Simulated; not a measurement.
Some values are withheld and marked by numbers in brackets.

```
! title: The perfect W wire along [111], 10 atoms a period
! method: DFT PBE, plane waves, PAW; relaxation of a wire's period; PAW set soft_1 (and 1 further level or step)
! program: unnamed code
! settings of one run: cutoff 420 eV, 1×1×30 k-mesh, Fermi-Dirac occupations, smearing width 0.05 eV, PAW set soft 1
! cost: 2 runs, 2.5 min in all on 4 threads of Intel Xeon Platinum 8488C (Sapphire Rapids), shared host (the runs of this entry)
! notes: Values taken over the cell’s volume include its vacuum. Spin-orbit coupling is left out. Spin-orbit coupling is left out, which matters for the bands of heavy atoms.
! cell length, PBE: 2.676 Å
! ballistic conductance by band crossings, a lower bound, PBE: [1]
CELL_PARAMETERS angstrom
13.52500 0.00000 0.00000
0.00000 13.27100 0.00000
0.00000 0.00000 2.67615
ATOMIC_POSITIONS crystal
W 0.41610 0.44997 0.01004
W 0.58027 0.73679 0.99226
W 0.26082 0.35732 0.36639
W 0.41798 0.64260 0.33370
W 0.58199 0.35740 0.33297
W 0.73915 0.64268 0.30028
W 0.25788 0.54442 0.67469
W 0.41969 0.26321 0.67440
W 0.58387 0.55003 0.65663
W 0.74209 0.45558 0.99198
```

Fill in the bracketed values.

[1] ballistic conductance by band crossings, a lower bound, PBE (W wire along [111], 10 atoms a period): 13 G₀. Under PBE the cell's length is 2.68 Å, and the bands cross the Fermi level 13 times between Γ and Z, which gives a perfect wire at least 13 G₀ (opposite crossings within one step of the path cancel in such a count).

[Logs are printed without paths, hosts, clocks, repeated set-up lines and the standing remarks that a program may print on its own settings, such as how far it seeks lower states.]

[Hosts, paths, dates, database ids (printed as entryN), source tags and the programs' standing remarks are cut or masked in the printed files.]
